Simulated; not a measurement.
# Br on Zr(0001): change of the work function, part 2 of 6

Aim: the work function of Zr(0001) at several coverages of Br (fcc site), and the dipole that each adsorbate carries.

Plane-wave DFT, RPBE, built-in PAW (the session's first sound run).

So far, work function, upper face (eV): step 2 (the clean slab) 4.05.

**3. The covered slab, k-mesh 4×4×1, coverage 0.111 ML**

System of this step: Br/Zr(0001). The cell holds 37 atoms: 36 Zr and 1 Br. Its edges and angles: a = 9.690 Å, b = 9.690 Å, c = 28.229 Å, α = 90.0°, β = 90.0°, γ = 60.0°. Vacuum lies along c.

The clean slab as it ended is repeated in the plane and the adsorbate is set on one face; the cell's size fixes the coverage, and the k-mesh shrinks with it to keep the sampling density about even. Adsorbate and upper layers relax, since the dipole depends on the height.

Contents of input.yaml:

```yaml
crystal:
  lattice:
    - [9.69, 0.0, 0.0]
    - [4.845, 8.3917861626, 0.0]
    - [0.0, 0.0, 28.2287983172]
  atoms:
    - { symbol: Zr, position: [0.2222222222, 0.2222222222, 0.3188233484] }
    - { symbol: Zr, position: [0.0, 0.0, 0.4099605966] }
    - { symbol: Zr, position: [0.2222222222, 0.2222222222, 0.5060822988] }
    - { symbol: Zr, position: [0.0, 0.0, 0.5935628877] }
    - { symbol: Zr, position: [0.2222222222, 0.5555555556, 0.3188233484] }
    - { symbol: Zr, position: [0.0, 0.3333333333, 0.4099605966] }
    - { symbol: Zr, position: [0.2222222222, 0.5555555556, 0.5060822988] }
    - { symbol: Zr, position: [0.0, 0.3333333333, 0.5935628877] }
    - { symbol: Zr, position: [0.2222222222, 0.8888888889, 0.3188233484] }
    - { symbol: Zr, position: [0.0, 0.6666666667, 0.4099605966] }
    - { symbol: Zr, position: [0.2222222222, 0.8888888889, 0.5060822988] }
    - { symbol: Zr, position: [0.0, 0.6666666667, 0.5935628877] }
    - { symbol: Zr, position: [0.5555555556, 0.2222222222, 0.3188233484] }
    - { symbol: Zr, position: [0.3333333333, 0.0, 0.4099605966] }
    - { symbol: Zr, position: [0.5555555556, 0.2222222222, 0.5060822988] }
    - { symbol: Zr, position: [0.3333333333, 0.0, 0.5935628877] }
    - { symbol: Zr, position: [0.5555555556, 0.5555555556, 0.3188233484] }
    - { symbol: Zr, position: [0.3333333333, 0.3333333333, 0.4099605966] }
    - { symbol: Zr, position: [0.5555555556, 0.5555555556, 0.5060822988] }
    - { symbol: Zr, position: [0.3333333333, 0.3333333333, 0.5935628877] }
    - { symbol: Zr, position: [0.5555555556, 0.8888888889, 0.3188233484] }
    - { symbol: Zr, position: [0.3333333333, 0.6666666667, 0.4099605966] }
    - { symbol: Zr, position: [0.5555555556, 0.8888888889, 0.5060822988] }
    - { symbol: Zr, position: [0.3333333333, 0.6666666667, 0.5935628877] }
    - { symbol: Zr, position: [0.8888888889, 0.2222222222, 0.3188233484] }
    - { symbol: Zr, position: [0.6666666667, 0.0, 0.4099605966] }
    - { symbol: Zr, position: [0.8888888889, 0.2222222222, 0.5060822988] }
    - { symbol: Zr, position: [0.6666666667, 0.0, 0.5935628877] }
    - { symbol: Zr, position: [0.8888888889, 0.5555555556, 0.3188233484] }
    - { symbol: Zr, position: [0.6666666667, 0.3333333333, 0.4099605966] }
    - { symbol: Zr, position: [0.8888888889, 0.5555555556, 0.5060822988] }
    - { symbol: Zr, position: [0.6666666667, 0.3333333333, 0.5935628877] }
    - { symbol: Zr, position: [0.8888888889, 0.8888888889, 0.3188233484] }
    - { symbol: Zr, position: [0.6666666667, 0.6666666667, 0.4099605966] }
    - { symbol: Zr, position: [0.8888888889, 0.8888888889, 0.5060822988] }
    - { symbol: Zr, position: [0.6666666667, 0.6666666667, 0.5935628877] }
    - { symbol: Br, position: [0.1111111111, 0.1111111111, 0.6811766516] }
kpoints:
  mp_grid: { grid: [4, 4, 1] }
hamiltonian:
  xc: rpbe
scf:
  occupations: { method: fermi_dirac, width: 0.1 }
  convergence: { dr2_threshold: 1.0e-08 }
efield:
  axis: 3
  dipole_correction: true
  ramp_position: 0.97
  ramp_width: 0.06
relax:
  f_tol: 0.02
  max_steps: 60
  constraints:
    - { sites: [0, 1, 4, 5, 8, 9, 12, 13, 16, 17, 20, 21, 24, 25, 28, 29, 32, 33] }
output:
  bader: true
  write_potential: true
  write_density: true
  volumetric_format: npy
```

Started as:

```console
dft run input.yaml --threads 4 --pin off --max-ram 12288MiB --backend cpu --events-out ev --progress --plain --runs-dir out
```

Numbers of over 12 decimals in the logs are rounded to 6 here.

What it wrote:

```text
[...]
Crystal: 37 atoms, lattice volume = 2295.464 Å³
Basis set: ecut = 420 eV, 44831 PW (Γ), exchange–correlation on 144×144×384 points (8 copies of the dense FFT grid, shifted against one another)
Bands: 264, of which v1, the nominal top of the filled ones, is band 220 counted from 1 (219 counted from 0)
Symmetry: 6 space group operations
[...]
k-points: 4 of 16 (time reversal used)
[...]
SCF iter   1: F=—  HF=-153641.540144 eV  |F-HF|=—  |Δ(HF+E_count)|=         —  Δρ=4.89e-3  dr2=7.17e0  ethr=1.77e-3  p=-0.037 e·Å  D=-2.90e-3 V/Å  ΔV_dip=0.08 eV  dr2_dipole=7.24e-1  V_vac-E_F(+/−)=4.07/3.99 eV  ⟨swp⟩=11.2  Hψ=5342  notcnv=0
[...]
SCF iter  10: F=-153641.387599 eV  HF=-153641.387599 eV  |F-HF|=1.75e-8  |Δ(HF+E_count)|=   3.90e-8  Δρ=3.19e-7  dr2=5.65e-9  ethr=2.28e-12  p=-0.064 e·Å  D=-5.04e-3 V/Å  ΔV_dip=0.14 eV  dr2_dipole=1.17e-10  V_vac-E_F(+/−)=4.19/4.05 eV  ⟨swp⟩=12.8  Hψ=9349  notcnv=0
SCF 1 converged in 10 iterations: F = -153641.387599 eV  dr2 = 5.65e-9
[...]
relax step   1: F+E_penalty+E_count = -153641.38759920 eV  Δ(F+E_penalty+E_count) = +0.000e0 eV  max|allowed force component| = 1.107e0 eV/Å  Δτ_max = 0.0000 Å  (10 SCF iters, accepted)
[...]
SCF iter  10: F=-153641.632907 eV  HF=-153641.632907 eV  |F-HF|=1.36e-8  |Δ(HF+E_count)|=   8.74e-8  Δρ=3.47e-7  dr2=7.34e-9  ethr=2.28e-12  p=0.001 e·Å  D=5.61e-5 V/Å  ΔV_dip=-0.00 eV  dr2_dipole=2.48e-10  V_vac-E_F(+/−)=4.05/4.05 eV  ⟨swp⟩=11.0  Hψ=8675  notcnv=0
SCF 2 converged in 10 iterations: F = -153641.632907 eV  dr2 = 7.34e-9
relax step   2: F+E_penalty+E_count = -153641.63290718 eV  Δ(F+E_penalty+E_count) = -2.453e-1 eV  max|allowed force component| = 4.647e-1 eV/Å  Δτ_max = 0.1689 Å  (10 SCF iters, accepted)
SCF iter   1: F=—  HF=-153641.728689 eV  |F-HF|=—  |Δ(HF+E_count)|=         —  Δρ=1.69e-3  dr2=3.08e-1  ethr=2.01e-3  p=0.001 e·Å  D=5.61e-5 V/Å  ΔV_dip=-0.00 eV  dr2_dipole=2.78e-4  V_vac-E_F(+/−)=4.05/4.05 eV  ⟨swp⟩=4.0  Hψ=2053  notcnv=0
[...]
SCF iter  10: F=-153641.699986 eV  HF=-153641.699986 eV  |F-HF|=4.89e-9  |Δ(HF+E_count)|=   2.67e-8  Δρ=1.72e-7  dr2=1.28e-9  ethr=2.28e-12  p=0.031 e·Å  D=2.47e-3 V/Å  ΔV_dip=-0.07 eV  dr2_dipole=3.72e-11  V_vac-E_F(+/−)=3.98/4.05 eV  ⟨swp⟩=10.0  Hψ=6886  notcnv=0
SCF 3 converged in 10 iterations: F = -153641.699986 eV  dr2 = 1.28e-9
relax step   3: F+E_penalty+E_count = -153641.69998628 eV  Δ(F+E_penalty+E_count) = -6.708e-2 eV  max|allowed force component| = 1.743e-1 eV/Å  Δτ_max = 0.1945 Å  (10 SCF iters, accepted)
[...]
relax step   4: F+E_penalty+E_count = -153641.70582651 eV  Δ(F+E_penalty+E_count) = -5.840e-3 eV  max|allowed force component| = 2.973e-2 eV/Å  Δτ_max = 0.0235 Å  (9 SCF iters, accepted)
[...]
relax step   5: F+E_penalty+E_count = -153641.69268600 eV  Δ(F+E_penalty+E_count) = +1.314e-2 eV  max|allowed force component| = 1.731e-1 eV/Å  Δτ_max = 0.0411 Å  (9 SCF iters, rejected (line search))
SCF iter   1: F=—  HF=-153641.728382 eV  |F-HF|=—  |Δ(HF+E_count)|=         —  Δρ=1.51e-3  dr2=1.01e0  ethr=2.37e-3  p=0.027 e·Å  D=2.10e-3 V/Å  ΔV_dip=-0.06 eV  dr2_dipole=1.84e-1  V_vac-E_F(+/−)=4.00/4.05 eV  ⟨swp⟩=2.2  Hψ=1293  notcnv=0
[...]
SCF iter   9: F=-153641.708186 eV  HF=-153641.708186 eV  |F-HF|=6.69e-9  |Δ(HF+E_count)|=   6.35e-8  Δρ=2.79e-7  dr2=5.55e-9  ethr=2.28e-12  p=0.026 e·Å  D=2.03e-3 V/Å  ΔV_dip=-0.06 eV  dr2_dipole=3.14e-11  V_vac-E_F(+/−)=4.00/4.05 eV  ⟨swp⟩=10.8  Hψ=7866  notcnv=0
SCF 6 converged in 9 iterations: F = -153641.708186 eV  dr2 = 5.55e-9
relax step   6: F+E_penalty+E_count = -153641.70818603 eV  Δ(F+E_penalty+E_count) = -2.360e-3 eV  max|allowed force component| = 1.050e-2 eV/Å  Δτ_max = 0.0206 Å  (9 SCF iters, accepted)
NSCF: frozen V_eff on 4 k-points
[...]
SCF converged after 9 iterations
Free energy (F): -153641.708186 eV
[...]
Internal energy: -153639.749995 eV  (E = F + TS)
E sigma→0 (E₀):  -153640.729090 eV
Entropy (-TS):   -1.958191 eV (-52.924 meV/atom)
Fermi energy:    2.809822 eV
Dipole field:    D = 0.002028 V/Å  (p = 0.025731 e·Å, saw-weighted, corrected)
Work function:   Φ+ = 3.9954 eV   Φ− = 4.0527 eV
[...]
--- Forces (eV/Å), atoms counted from 1 ---
  atom   1  Zr     0.00801893     0.00462973     0.34874687
  atom   2  Zr     0.02077498     0.01199444    -0.26784091
  atom   3  Zr     0.00217642     0.00125655     0.00376450
  atom   4  Zr     0.00559574     0.00323070     0.00217594
  atom   5  Zr    -0.00737435     0.00425758     0.33453183
  atom   6  Zr     0.00000000    -0.02398888    -0.26784091
  atom   7  Zr    -0.00619161     0.00357473    -0.00431066
  atom   8  Zr    -0.00000000    -0.00646140     0.00217594
  atom   9  Zr    -0.00000000    -0.00925946     0.34874687
  atom  10  Zr     0.01128426    -0.00651497    -0.44111593
  atom  11  Zr    -0.00000000    -0.00251311     0.00376450
  atom  12  Zr    -0.00865874     0.00499913     0.00125338
  atom  13  Zr     0.00000000    -0.00851517     0.33453183
  atom  14  Zr    -0.02077498     0.01199444    -0.26784091
  atom  15  Zr    -0.00000000    -0.00714946    -0.00431066
  atom  16  Zr    -0.00559574     0.00323070     0.00217594
  atom  17  Zr     0.00737435     0.00425758     0.33453183
  atom  18  Zr    -0.02470398    -0.01426285    -0.28477611
  atom  19  Zr     0.00619161     0.00357473    -0.00431066
  atom  20  Zr    -0.00226711    -0.00130892     0.00072538
  atom  21  Zr    -0.00732655     0.00422999     0.31536617
  atom  22  Zr    -0.00000000     0.02852569    -0.28477611
  atom  23  Zr     0.00909160    -0.00524904    -0.00693818
  atom  24  Zr     0.00000000     0.00261784     0.00072538
  atom  25  Zr    -0.00801893     0.00462973     0.34874687
  atom  26  Zr    -0.00000000     0.01302994    -0.44111593
  atom  27  Zr    -0.00217642     0.00125655     0.00376450
  atom  28  Zr    -0.00000000    -0.00999825     0.00125338
  atom  29  Zr     0.00000000    -0.00845997     0.31536617
  atom  30  Zr     0.02470398    -0.01426285    -0.28477611
  atom  31  Zr     0.00000000     0.01049807    -0.00693818
  atom  32  Zr     0.00226711    -0.00130892     0.00072538
  atom  33  Zr     0.00732655     0.00422999     0.31536617
  atom  34  Zr    -0.01128426    -0.00651497    -0.44111593
  atom  35  Zr    -0.00909160    -0.00524904    -0.00693818
  atom  36  Zr     0.00865874     0.00499913     0.00125338
  atom  37  Br     0.00000000     0.00000000    -0.00479386
  max |Σ_I F_I| component: 4.71e-5 eV/Å
--- Band table (eV) ---
  k-point 0: bands = [... 216 lower, 2.8694, 2.8813, 2.8813, 2.8838, 2.9137, 2.9197, 2.9197, 2.9241, ... 40 higher]
  k-point 1: bands = [... 216 lower, 2.7134, 2.7644, 2.7971, 2.8106, 2.8385, 2.8679, 2.9427, 3.0071, ... 40 higher]
  k-point 2: bands = [... 216 lower, 2.7172, 2.7249, 2.7856, 2.8241, 2.8404, 2.8641, 2.8710, 2.9136, ... 40 higher]
  k-point 3: bands = [... 216 lower, 2.6506, 2.7036, 2.7369, 2.7685, 2.8181, 2.8274, 2.8438, 2.8904, ... 40 higher]
--- Relaxed structure (6 steps of the walk, 5 accepted, 0 SCFs on fresh bases) ---
  F+E_penalty+E_count = -153641.70818603 eV   max|allowed force component| = 1.050e-2 eV/Å
  atoms:
    - { symbol: Zr, position: [0.222222, 0.222222, 0.318823] }
    - { symbol: Zr, position: [1.1111101403313758e-11, 1.1111101403313757e-11, 0.409961] }
    - { symbol: Zr, position: [0.221670, 0.221670, 0.508136] }
    - { symbol: Zr, position: [-0.0064606, -0.0064606, 0.594914] }
    - { symbol: Zr, position: [0.222222, 0.555556, 0.318823] }
    - { symbol: Zr, position: [1.1111112030448567e-11, 0.333333, 0.409961] }
    - { symbol: Zr, position: [0.220957, 0.556188, 0.505633] }
    - { symbol: Zr, position: [-0.0064606, 0.346255, 0.594914] }
    - { symbol: Zr, position: [0.222222, 0.888889, 0.318823] }
    - { symbol: Zr, position: [-2.2222279572048365e-11, 0.666667, 0.409961] }
    - { symbol: Zr, position: [0.221670, 0.889993, 0.508136] }
    - { symbol: Zr, position: [-0.00212154, 0.667727, 0.592860] }
    - { symbol: Zr, position: [0.555556, 0.222222, 0.318823] }
    - { symbol: Zr, position: [0.333333, 1.1111101403313757e-11, 0.409961] }
    - { symbol: Zr, position: [0.556188, 0.220957, 0.505633] }
    - { symbol: Zr, position: [0.346255, -0.0064606, 0.594914] }
    - { symbol: Zr, position: [0.555556, 0.555556, 0.318823] }
    - { symbol: Zr, position: [0.333333, 0.333333, 0.409961] }
    - { symbol: Zr, position: [0.556188, 0.556188, 0.505633] }
    - { symbol: Zr, position: [0.336263, 0.336263, 0.593854] }
    - { symbol: Zr, position: [0.555556, 0.888889, 0.318823] }
    - { symbol: Zr, position: [0.333333, 0.666667, 0.409961] }
    - { symbol: Zr, position: [0.556067, 0.888633, 0.504261] }
    - { symbol: Zr, position: [0.336263, 0.660807, 0.593854] }
    - { symbol: Zr, position: [0.888889, 0.222222, 0.318823] }
    - { symbol: Zr, position: [0.666667, -2.222223468803194e-11, 0.409961] }
    - { symbol: Zr, position: [0.889993, 0.221670, 0.508136] }
    - { symbol: Zr, position: [0.667727, -0.00212154, 0.592860] }
    - { symbol: Zr, position: [0.888889, 0.555556, 0.318823] }
    - { symbol: Zr, position: [0.666667, 0.333333, 0.409961] }
    - { symbol: Zr, position: [0.888633, 0.556067, 0.504261] }
    - { symbol: Zr, position: [0.660807, 0.336263, 0.593854] }
    - { symbol: Zr, position: [0.888889, 0.888889, 0.318823] }
    - { symbol: Zr, position: [0.666667, 0.666667, 0.409961] }
    - { symbol: Zr, position: [0.888633, 0.888633, 0.504261] }
    - { symbol: Zr, position: [0.667727, 0.667727, 0.592860] }
    - { symbol: Br, position: [0.111111, 0.111111, 0.668334] }
--- Bader charges: 37 sites ---
  site symbol  charge [e]  shift [e] shared [e]
     0     Zr     -0.0563     0.0000    -0.0707
     1     Zr      0.0475     0.0000     0.0388
     2     Zr      0.1314     0.0000     0.1304
     3     Zr      0.0749     0.0000     0.0749
     4     Zr     -0.0577     0.0000    -0.0577
     5     Zr      0.0475     0.0000     0.0388
     6     Zr      0.1423     0.0000     0.1423
     7     Zr      0.0749     0.0000     0.0749
     8     Zr     -0.0563     0.0000    -0.0707
     9     Zr      0.0827     0.0000     0.0827
    10     Zr      0.1314     0.0000     0.1304
    11     Zr     -0.0764     0.0000    -0.0764
    12     Zr     -0.0577     0.0000    -0.0577
    13     Zr      0.0475     0.0000     0.0388
    14     Zr      0.1423     0.0000     0.1423
    15     Zr      0.0749     0.0000     0.0749
    16     Zr     -0.0577     0.0000    -0.0577
    17     Zr      0.0515     0.0000     0.0492
    18     Zr      0.1423     0.0000     0.1423
    19     Zr     -0.1455     0.0000    -0.1455
    20     Zr     -0.0578     0.0000    -0.0578
    21     Zr      0.0523     0.0000     0.0500
    22     Zr      0.1348     0.0000     0.1348
    23     Zr     -0.1454     0.0000    -0.1454
    24     Zr     -0.0563     0.0000    -0.0707
    25     Zr      0.0827     0.0000     0.0827
    26     Zr      0.1314     0.0000     0.1304
    27     Zr     -0.0764     0.0000    -0.0764
    28     Zr     -0.0578     0.0000    -0.0578
    29     Zr      0.0522     0.0000     0.0499
    30     Zr      0.1348     0.0000     0.1348
    31     Zr     -0.1454     0.0000    -0.1454
    32     Zr     -0.0578     0.0000    -0.0578
    33     Zr      0.0827     0.0000     0.0827
    34     Zr      0.1349     0.0000     0.1349
    35     Zr     -0.0764     0.0000    -0.0764
    36     Br     -0.7370     0.0001    -0.7370
  maxima off the nuclei: 3, with 0.0789 electrons
  on the straight line to a nucleus their density falls by 1.3e-5 of itself; PAW files or a low cutoff
  can make one that falls by little (a run on other files and one at a higher cutoff tell): if they did, read the shared
  charge, to which what the maxima have on the atom's side is counted
  estimated error of the sums over rays = 6.0e-4 e
```

Run time: 13 min. Hardware: 4 threads of Arm Neoverse V2, shared host; peak memory 9.6 GiB.

This run has no spin polarisation although its electron count is odd.

Step by step:

```
step  energy less that of the first step (eV)  largest force component (eV/Å)
   1                                   0.0000                          1.1071
   2                                  -0.2453                          0.4647
   3                                  -0.3124                          0.1743
   4                                  -0.3182                          0.0297
   5                                  -0.3051                          0.1731
   6                                  -0.3206                          0.0105
```

Relaxation step 5 was tried and not accepted.

Forces are held to the 6 operations that the run works with; a distortion that breaks them can't arise in this run.

The atoms that moved most (Å):

```
atom      dx      dy      dz  length
Br37   0.000   0.000  -0.363   0.363
 Zr4  -0.094  -0.054   0.038   0.115
Zr16   0.094  -0.054   0.038   0.115
 Zr8   0.000   0.108   0.038   0.115
 Zr3  -0.008  -0.005   0.058   0.059
Zr27   0.008  -0.005   0.058   0.059
Zr11   0.000   0.009   0.058   0.059
Zr23   0.004  -0.002  -0.051   0.052
```

Final coordinates:

```
Zr Br
1.0
     9.69000    0.00000    0.00000
     4.84500    8.39179    0.00000
     0.00000    0.00000   28.22880
Zr Br
36 1
Cartesian
  3.2300 1.8648 9.0000
  0.0000 0.0000 11.5727
  3.2220 1.8602 14.3441
  -0.0939 -0.0542 16.7937
  4.8450 4.6621 9.0000
  1.6150 2.7973 11.5727
  4.8358 4.6674 14.2734
  1.6150 2.9057 16.7937
  6.4600 7.4594 9.0000
  3.2300 5.5945 11.5727
  6.4600 7.4686 14.3441
  3.2146 5.6034 16.7357
  6.4600 1.8648 9.0000
  3.2300 0.0000 11.5727
  6.4600 1.8542 14.2734
  3.3239 -0.0542 16.7937
  8.0750 4.6621 9.0000
  4.8450 2.7973 11.5727
  8.0842 4.6674 14.2734
  4.8876 2.8219 16.7638
  9.6900 7.4594 9.0000
  6.4600 5.5945 11.5727
  9.6937 7.4572 14.2347
  6.4600 5.5453 16.7638
  9.6900 1.8648 9.0000
  6.4600 0.0000 11.5727
  9.6980 1.8602 14.3441
  6.4600 -0.0178 16.7357
  11.3050 4.6621 9.0000
  8.0750 2.7973 11.5727
  11.3050 4.6664 14.2347
  8.0324 2.8219 16.7638
  12.9200 7.4594 9.0000
  9.6900 5.5945 11.5727
  12.9163 7.4572 14.2347
  9.7054 5.6034 16.7357
  1.6150 0.9324 18.8663
```

This step gave:

```yaml
energy_at_zero_smearing: -153640.7291 eV
work_function_upper_face: 3.995 eV
work_function_lower_face: 4.053 eV
dipole_along_the_normal: 0.02573 e·Å
step_between_the_vacuum_levels: -0.05725 eV
```

Running mean over 2.573 Å of the planar mean; the ramp of the sawtooth is left out. The electron's electrostatic potential energy less the Fermi level by z:

```
z (Å)  electron's electrostatic potential energy less the Fermi level (eV)
    4                                                                 4.05
    5                                                                 4.02
    6                                                                 3.79
    7                                                                 2.01
    8                                                                -5.21
    9                                                                -8.52
   10                                                                -8.39
   11                                                                -8.37
   12                                                                -8.17
   13                                                                -7.38
   14                                                                -8.25
   15                                                                -8.81
   16                                                                -8.93
   17                                                                -8.48
   18                                                                -4.15
   19                                                                 1.75
   20                                                                 3.20
   21                                                                 3.92
   22                                                                 3.99
   23                                                                 4.00
   24                                                                 4.00
   25                                                                 4.00
```

The relaxation took 6 steps and lowered the energy by 0.32 eV; the largest force on the free atoms ends at 0.010 eV/Å.

The covered face has 4.00 eV, -0.05 eV against the clean one; the bare back face has moved by -0.00 eV, a measure of how thin the slab is.

(Part 2 of 6 ends here.)

[Logs are printed without paths, hosts, clocks, repeated set-up lines and the standing remarks that a program may print on its own settings, such as how far it seeks lower states.]

[Hosts, paths, dates, database ids (printed as entryN), source tags and the programs' standing remarks are cut or masked in the printed files.]

[Maps of the electrostatic potential energy from the program leave out the sawtooth potential of an applied field or a dipole correction, so their vacuum need not be flat; planar profiles and work functions include it.]
